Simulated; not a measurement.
# SnSe2 (1T monolayer): the gap up the ladder of methods

What gap does each level of theory give for SnSe2 (1T monolayer), and in what time?

Calculated with an electronic-structure code; density functionals, hybrids and G0W0, plane waves, PAW.

This is a report of a sequence of runs, with most program output left out.

In doubt: masses and optical values from hybrid runs of this build are listed as unsure (step 8), which bears on the screening that GW takes from such a start.

### Step 1. The starting structure

The cell holds 3 atoms: 1 Sn and 2 Se. Its edges and angles: a = 3.869 Å, b = 3.869 Å, c = 29.600 Å, α = 90.0°, β = 90.0°, γ = 120.0°. Vacuum lies along c.

The structure was relaxed with PBE. The runs that relaxed it are not among those shown. The Coulomb interaction is cut off across the vacuum.

The logs state that the PAW files were generated under PBE.

### Step 2. PBE on the 6×6×1 mesh

Levels along a band path and on the mesh show where this functional puts the band edges.

This step: DFT, PBE, plane waves, PAW; PAW set soft_1.

Input file input.yaml:

```yaml
crystal:
  lattice:
    - [3.8693422625, 0.0, 0.0]
    - [-1.9346711312, 3.3509486952, 0.0]
    - [0.0, 0.0, 29.6]
  atoms:
    - { symbol: Sn, position: [0.0, 0.0, 0.5] }
    - { symbol: Se, position: [0.3333333333, 0.6666666667, 0.553855976] }
    - { symbol: Se, position: [0.6666666667, 0.3333333333, 0.446144024] }
  periodic: [true, true, false]
kpoints:
  mp_grid: { grid: [6, 6, 1] }
  band_path:
    path:
      - [0, 0, 0]
      - [0.5, 0, 0]
      - [0.3333333333333, 0.3333333333333, 0]
      - [0, 0, 0]
    npoints: 10
hamiltonian:
  xc: pbe
  pseudopotentials: { kind: paw, paw: { folder: soft_1 } }
scf:
  occupations: { method: fermi_dirac, width: 0.02 }
  n_extra_bands: 5
output:
  eigenvalues: true
  write_density: true
  write_potential: true
  elf: true
  volumetric_format: npy
```

Run with:

```console
$ dft run input.yaml --threads 4 --pin off --max-ram 17510MiB --backend cpu --events-out ev --progress --plain --runs-dir out
```

Elapsed: 3.4 s, on 4 threads of Arm Neoverse V1, shared host; peak memory 0.67 GiB; 13 s of CPU time.

Numbers from this step:

| Item | Value |
| --- | --- |
| filled bands | 23 |
| gap | 0.7903 eV |
| valence top at | k = (0.150, 0.000, 0.000) |
| conduction bottom at | M |
| least direct gap | 1.102 eV |
| cell height | 29.60 Å |
| thickness between outer atoms | 3.188 Å |
| ionisation potential (top face) | 6.046 eV |
| electron affinity (top face) | 5.256 eV |

Over mesh and path the gap is 0.790 eV, from k = (0.150, 0.000, 0.000) to k = (0.500, 0.000, 0.000). The least direct gap found is 1.102 eV, at k = (0.500, 0.000, 0.000). On the 6×6×1 mesh alone the same run gives 0.798 eV, so that mesh misses an edge of PBE: 0.798 − 0.790 = +0.008 eV. The program's warnings for this run: xc potential rough in thin density.

### Step 3. PBE+SOC on the 9×9×1 mesh

This run has two-component orbitals with spin-orbit coupling.

This step: DFT, PBE with spin-orbit coupling, plane waves, PAW; PAW set soft_1.

input.yaml: that of step 2 with these lines changed.

```diff
@@ -11,3 +11,3 @@
 kpoints:
-  mp_grid: { grid: [6, 6, 1] }
+  mp_grid: { grid: [9, 9, 1] }
   band_path:
@@ -21,11 +21,10 @@
   xc: pbe
-  pseudopotentials: { kind: paw, paw: { folder: soft_1 } }
+  pseudopotentials: { kind: paw_fr, paw: { folder: soft_1 } }
 scf:
   occupations: { method: fermi_dirac, width: 0.02 }
-  n_extra_bands: 5
+  n_extra_bands: 10
+magnetization:
+  noncollinear: true
+  spin_orbit: true
 output:
   eigenvalues: true
-  write_density: true
-  write_potential: true
-  elf: true
-  volumetric_format: npy
```

The job ended after 43 s (4 threads; peak memory 1.6 GiB).

Numbers from this step:

- filled bands: 46
- gap: 0.7576 eV
- valence top at: Γ
- conduction bottom at: M
- least direct gap: 1.085 eV
- cell height: 29.60 Å
- thickness between outer atoms: 3.188 Å
- ionisation potential (top face): 6.000 eV
- electron affinity (top face): 5.242 eV

Over mesh and path the gap is 0.758 eV, from k = Γ to k = (0.500, 0.000, 0.000). The least direct gap found is 1.085 eV, at k = (0.500, 0.000, 0.000). On the 9×9×1 mesh alone the same run gives 0.813 eV, so that mesh misses an edge of PBE+SOC: 0.813 − 0.758 = +0.055 eV. PBE+SOC against PBE: 0.758 − 0.790 = −0.032 eV. The runs also differ in mesh (6×6×1 and 9×9×1), and the valence top lies at another k point, so how much of this comes from spin-orbit coupling alone is not known.

### Step 4. r2SCAN on the 9×9×1 mesh

r2SCAN is a meta-GGA: it depends on the kinetic-energy density as well as on the density and its gradient.

This step: DFT, r2SCAN, plane waves, PAW; PAW set soft_1.

input.yaml, the sections that differ from step 3:

```yaml
kpoints:
  mp_grid: { grid: [9, 9, 1] }
  band_path:
    path:
      - [0.0, 0.0, 0.0]
      - [0.5, 0.0, 0.0]
      - [0.3333333333, 0.3333333333, 0.0]
      - [0.15, 0.0, 0.0]
    npoints: 1
hamiltonian:
  xc: r2scan
  pseudopotentials: { kind: paw, paw: { folder: soft_1 } }
scf:
  occupations: { method: fixed }
  n_extra_bands: 5
# crystal, output: as in step 3
# magnetization: removed
```

The job ended after 7 s (4 threads; peak memory 1.4 GiB; 26 s of CPU time).

This step gave:

- gap: 1.069 eV
- valence top at: k = (0.150, 0.000, 0.000)
- conduction bottom at: M
- least direct gap: 1.384 eV
- ionisation potential (top face): 6.380 eV
- electron affinity (top face): 5.311 eV

Over mesh and listed points the gap is 1.069 eV, from k = (0.150, 0.000, 0.000) to k = (0.500, 0.000, 0.000). The least direct gap found is 1.384 eV, at k = (0.500, 0.000, 0.000). On the 9×9×1 mesh alone the same run gives 1.129 eV, so that mesh misses an edge of r2SCAN: 1.129 − 1.069 = +0.060 eV. r2SCAN against PBE: 1.069 − 0.790 = +0.279 eV. The runs also differ in mesh (6×6×1 and 9×9×1) and plane-wave cutoff (420 eV and 500 eV), so how much of this comes from the functional alone is not known.

### Step 5. HSE06 on the 3×3×1 mesh

HSE06 mixes in a quarter of exact exchange at short range.

This step: DFT, HSE06, plane waves, PAW; PAW set soft_1.

input.yaml: that of step 4 with these lines changed.

```diff
@@ -11,3 +11,3 @@
 kpoints:
-  mp_grid: { grid: [9, 9, 1] }
+  mp_grid: { grid: [3, 3, 1] }
   band_path:
@@ -20,3 +20,3 @@
 hamiltonian:
-  xc: r2scan
+  xc: hse06
   pseudopotentials: { kind: paw, paw: { folder: soft_1 } }
@@ -25,2 +25,3 @@
   n_extra_bands: 5
+  convergence: { dr2_threshold: 1.0e-10 }
 output:
```

Run time: 42 s. Hardware: 4 threads; peak memory 2.3 GiB.

Numbers from this step:

```
gap                             : 1.460 eV
valence top at                  : k = (0.150, 0.000, 0.000)
conduction bottom at            : M
least direct gap                : 1.798 eV
ionisation potential (top face) : 6.539 eV
electron affinity (top face)    : 5.079 eV
exact-exchange fraction         : 0.25
```

Over mesh and listed points the gap is 1.460 eV, from k = (0.150, 0.000, 0.000) to k = (0.500, 0.000, 0.000). The least direct gap found is 1.798 eV, at k = (0.500, 0.000, 0.000). On the 3×3×1 mesh alone the same run gives 2.099 eV, so that mesh misses an edge of HSE06: 2.099 − 1.460 = +0.639 eV. HSE06 against PBE: 1.460 − 0.790 = +0.670 eV. The runs also differ in mesh (6×6×1 and 3×3×1), so how much of this comes from the functional alone is not known.

### Step 6. PBE0 on the 3×3×1 mesh

PBE0 mixes in a quarter of exact exchange at all distances.

This step: DFT, PBE0, plane waves, PAW; PAW set soft_1.

input.yaml: that of step 5 with these lines changed.

```diff
@@ -20,3 +20,3 @@
 hamiltonian:
-  xc: hse06
+  xc: pbe0
   pseudopotentials: { kind: paw, paw: { folder: soft_1 } }
@@ -25,4 +25,7 @@
   n_extra_bands: 5
-  convergence: { dr2_threshold: 1.0e-10 }
 output:
   eigenvalues: true
+  write_density: true
+  write_potential: true
+  elf: true
+  volumetric_format: npy
```

The job ended after 43 s (4 threads; peak memory 2.3 GiB).

This step gave:

```
gap                             : 2.134 eV
valence top at                  : k = (0.150, 0.000, 0.000)
conduction bottom at            : M
least direct gap                : 2.522 eV
ionisation potential (top face) : 6.881 eV
electron affinity (top face)    : 4.747 eV
exact-exchange fraction         : 0.25
```

Over mesh and listed points the gap is 2.134 eV, from k = (0.150, 0.000, 0.000) to k = (0.500, 0.000, 0.000). The least direct gap found is 2.522 eV, at k = (0.500, 0.000, 0.000). On the 3×3×1 mesh alone the same run gives 2.807 eV, so that mesh misses an edge of PBE0: 2.807 − 2.134 = +0.673 eV. PBE0 against HSE06: 2.134 − 1.460 = +0.674 eV, with the same mesh, files and cutoff, and both edges at the same k points. The program's warnings for this run: xc potential rough in thin density.

### Step 7. G0W0@PBE, 6×6×1 mesh, 744 empty bands, screening to 90 eV, PAW set soft_1 files

G0W0 replaces the xc potential by a self-energy built once from the orbitals of the start. Levels are corrected in the window of bands that the input names, at points of the mesh.

This step: G0W0 on PBE, plane waves, PAW; PAW set soft_1.

Input file input.yaml:

```yaml
crystal:
  lattice:
    - [3.8693422625, 0.0, 0.0]
    - [-1.9346711312, 3.3509486952, 0.0]
    - [0.0, 0.0, 29.6]
  atoms:
    - { symbol: Sn, position: [0.0, 0.0, 0.5] }
    - { symbol: Se, position: [0.3333333333, 0.6666666667, 0.553855976] }
    - { symbol: Se, position: [0.6666666667, 0.3333333333, 0.446144024] }
  periodic: [true, true, false]
kpoints:
  mp_grid: { grid: [6, 6, 1] }
hamiltonian:
  xc: pbe
  pseudopotentials: { kind: paw, paw: { folder: soft_1 } }
scf:
  occupations: { method: fixed }
  convergence: { dr2_threshold: 1.0e-10 }
gw:
  n_empty_bands: 744
  ecut_chi: 90.0
  qp_bands: [v2, c2]
  qp_kpoints: band_edges
  screening: { model: contour_deformation }
```

Elapsed: 9.3 min, on 4 threads; peak memory 5.9 GiB.

Numbers from this step:

```
bands summed                                    : 767
plane waves in the screening matrix             : 687
G0W0 gap over the corrected points              : 1.735 eV
k of the valence top                            : 0, 0.1667, 0
k of the conduction bottom                      : 0, -0.5, 0
starting gap on the mesh                        : 0.7977 eV
Z at the valence top                            : 0.7083
Z at the conduction bottom                      : 0.7375
least direct G0W0 gap over the corrected points : 2.059 eV
```

Over all 7 irreducible mesh points the G0W0 gap is 1.735 eV, from k = (0.000, 0.167, 0.000) to k = (0.000, -0.500, 0.000). The PBE gap of this run on the mesh is 0.798 eV. The two states that bound the G0W0 gap lie that far apart at the start, so the correction of the gap is 1.735 − 0.798 = +0.937 eV.

### Step 8. G0W0@HSE06, 6×6×1 mesh, 345 empty bands, screening to 54 eV, PAW set soft_1 files

This step: G0W0 on HSE06, plane waves, PAW; PAW set soft_1.

input.yaml: that of step 7 with these lines changed.

```diff
@@ -13,3 +13,3 @@
 hamiltonian:
-  xc: pbe
+  xc: hse06
   pseudopotentials: { kind: paw, paw: { folder: soft_1 } }
@@ -17,6 +17,5 @@
   occupations: { method: fixed }
-  convergence: { dr2_threshold: 1.0e-10 }
 gw:
-  n_empty_bands: 744
-  ecut_chi: 90.0
+  n_empty_bands: 345
+  ecut_chi: 54.0
   qp_bands: [v2, c2]
```

Run time: 7.7 min. Hardware: 4 threads; peak memory 5.6 GiB; 29 min of CPU time.

This step gave:

- bands summed: 368
- plane waves in the screening matrix: 341
- G0W0 gap over the corrected points: 2.121 eV
- k of the valence top: 0, 0.1667, 0
- k of the conduction bottom: 0, -0.5, 0
- starting gap on the mesh: 1.427 eV
- Z at the valence top: 0.7571
- Z at the conduction bottom: 0.7836
- least direct G0W0 gap over the corrected points: 2.484 eV

Over 6 of 7 irreducible mesh points the G0W0 gap is 2.121 eV, from k = (0.000, 0.167, 0.000) to k = (0.000, -0.500, 0.000). The HSE06 gap of this run on the mesh is 1.427 eV. The two states that bound the G0W0 gap lie that far apart at the start, so the correction of the gap is 2.121 − 1.427 = +0.694 eV. G0W0@HSE06 against G0W0@PBE with 368 bands (a further run, in the table below): 2.121 − 1.698 = +0.423 eV, with the same mesh, files and cutoffs, and both edges at the same k points.

### Step 9. All levels together

Each gap is the least one over the points named; times are wall times on shared hosts, not benchmarks. A G0W0 time includes the run's own self-consistent start. Runs with listed points see these and the mesh alone, so an edge that moves elsewhere is missed. Rows marked * are further runs, not shown as steps, whose inputs differ from the G0W0 step on the same start in the columns given; solver thresholds can differ too. Symmetry makes (0.500, 0.000, 0.000) and (0.000, -0.500, 0.000) one point.

```tsv
level	mesh	files, cutoff	bands summed, screening	points	gap (eV)	valence top	conduction bottom	least direct gap (eV)	time
PBE	6×6×1	soft_1 PAW, 420 eV	-	mesh and path	0.790	(0.150, 0.000, 0.000)	(0.500, 0.000, 0.000)	1.102	3.4 s
PBE+SOC	9×9×1	soft_1 PAW, 420 eV	-	mesh and path	0.758	Γ	(0.500, 0.000, 0.000)	1.085	43 s
r2SCAN	9×9×1	soft_1 PAW, 500 eV	-	mesh and listed points	1.069	(0.150, 0.000, 0.000)	(0.500, 0.000, 0.000)	1.384	7 s
HSE06	3×3×1	soft_1 PAW, 420 eV	-	mesh and listed points	1.460	(0.150, 0.000, 0.000)	(0.500, 0.000, 0.000)	1.798	42 s
PBE0	3×3×1	soft_1 PAW, 420 eV	-	mesh and listed points	2.134	(0.150, 0.000, 0.000)	(0.500, 0.000, 0.000)	2.522	43 s
G0W0@PBE*	6×6×1	soft_1 PAW, 420 eV	145, 27 eV	all 7 irreducible mesh points	1.696	(0.000, 0.167, 0.000)	(0.000, -0.500, 0.000)	2.060	27 s
G0W0@PBE*	6×6×1	soft_1 PAW, 420 eV	368, 54 eV	all 7 irreducible mesh points	1.698	(0.000, 0.167, 0.000)	(0.000, -0.500, 0.000)	2.040	1.8 min
G0W0@PBE	6×6×1	soft_1 PAW, 420 eV	767, 90 eV	all 7 irreducible mesh points	1.735	(0.000, 0.167, 0.000)	(0.000, -0.500, 0.000)	2.059	9.3 min
G0W0@PBE*	3×3×1	soft_1 PAW, 420 eV	368, 54 eV	2 of 3 irreducible mesh points	1.927	Γ	(0.000, 0.333, 0.000)	2.039	22 s
G0W0@HSE06	6×6×1	soft_1 PAW, 420 eV	368, 54 eV	6 of 7 irreducible mesh points	2.121	(0.000, 0.167, 0.000)	(0.000, -0.500, 0.000)	2.484	7.7 min
```

### Step 10. Outcome

```yaml
pbe_over_mesh_and_path: 0.790 eV
pbe_soc_over_mesh_and_path: 0.758 eV
r2scan_over_mesh_and_listed_points: 1.069 eV
hse06_over_mesh_and_listed_points: 1.460 eV
pbe0_over_mesh_and_listed_points: 2.134 eV
g0w0_pbe_767_bands_6x6x1_over_all_7_irreducible_mesh_points: 1.735 eV
g0w0_hse06_over_6_of_7_irreducible_mesh_points: 2.121 eV
known_limits: finite bands, screening cutoff and k mesh; no spin-orbit coupling in G0W0; screening cutoff under 40 eV in some runs; crude mesh
```

**Reading.** The rows run from 0.758 eV (PBE+SOC) to 2.134 eV (PBE0). They differ in mesh, plane-wave cutoff, bands and screening cutoff of G0W0 and the points over which the gap was sought as well as in level, so only pairs that share these are like for like. PBE0 against HSE06: 2.134 − 1.460 = +0.674 eV, with the same mesh, files and cutoff, and both edges at the same k points. G0W0@HSE06 against G0W0@PBE with 368 bands: 2.121 − 1.698 = +0.423 eV, with the same mesh, files and cutoffs, and both edges at the same k points. G0W0@PBE (767 bands, 6×6×1) moves the gap of its own start on the mesh by 1.735 − 0.798 = +0.937 eV, between the same two levels. Over mesh and path, PBE puts the valence top at k = (0.150, 0.000, 0.000), where no G0W0 correction was computed. The G0W0 gap over the whole zone is therefore not known from this run; at its settings it can only be equal to or under the 1.735 eV found, and no correction is carried over from another point. For the start itself the gap is 0.790 eV over mesh and path and 0.798 eV on the mesh of the G0W0 run. G0W0@HSE06 moves the gap of its own start on the mesh by 2.121 − 1.427 = +0.694 eV, between the same two levels. Over mesh and listed points, HSE06 puts the valence top at k = (0.150, 0.000, 0.000), which is no corrected point. The start's gap on the mesh of the G0W0 run, 1.427 eV, is no wider than the 1.460 eV found there (the runs differ in mesh (3×3×1 and 6×6×1)), so it is not shown that this mesh misses an edge. Levels at other points were not corrected, so a lower G0W0 gap elsewhere in the zone is not ruled out. What spin-orbit coupling does to the G0W0 levels was not computed, so no sum with the G0W0 gap is formed. For G0W0@PBE: from 145 bands and 27 eV to 767 bands and 90 eV the gap moves by 1.735 − 1.696 = +0.039 eV (rung by rung 1.696, 1.698, 1.735 eV); bands and screening cutoff rise together, so their parts are not told apart. A line in one over the bands through the two highest rungs gives 1.735 + (1.735 − 1.698) × 368 / (767 − 368) = 1.769 eV, and through the pair below 1.698 + (1.698 − 1.696) × 145 / (368 − 145) = 1.699 eV. The two differ by 0.070 eV, not under the 0.030 eV asked, so the law does not hold well over these rungs and the limit is not known. The other G0W0 rows are shown at one basis each (368 bands), so their distance from the limit is not known here. With the 3×3×1 mesh in place of the 6×6×1 mesh and all else as in the G0W0@PBE row with 368 bands, the gap differs by 1.927 − 1.698 = +0.229 eV, and that of the start by 1.348 − 0.798 = +0.550 eV; an edge lies at another k point, so this need not be the shift of one pair of states. The G0W0 runs are scalar-relativistic. G0W0 is shown with one set of atomic data (soft_1 PAW), so the error from the files is not known here. A screening cutoff under 40 eV is crude: G0W0@PBE with 145 bands at 27 eV. The 3×3×1 mesh is crude for this cell: the images of its supercell lie only 12 Å apart. Failed or unusable runs of this series, left out of the table: G0W0@PBE (6×6×1 mesh, soft_1 PAW files, 420 eV, 1366 empty bands) reached its time limit after 25 min.

[Paths, hosts, dates, memory and timing lines, banners, echoed tables and standing remarks are left out of the program output.]

[Logs are printed without paths, hosts, clocks, repeated set-up lines and the standing remarks that a program may print on its own settings, such as how far it seeks lower states.]

[Runs of the session that timed out or met a known fault of the program may be left out.]

[Cells called generated may have been cut or substituted from an entry of the Crystallography Open Database or the Materials Project.]

[Hosts, paths, dates, database ids (printed as entryN), source tags and the programs' standing remarks are cut or masked in the printed files.]
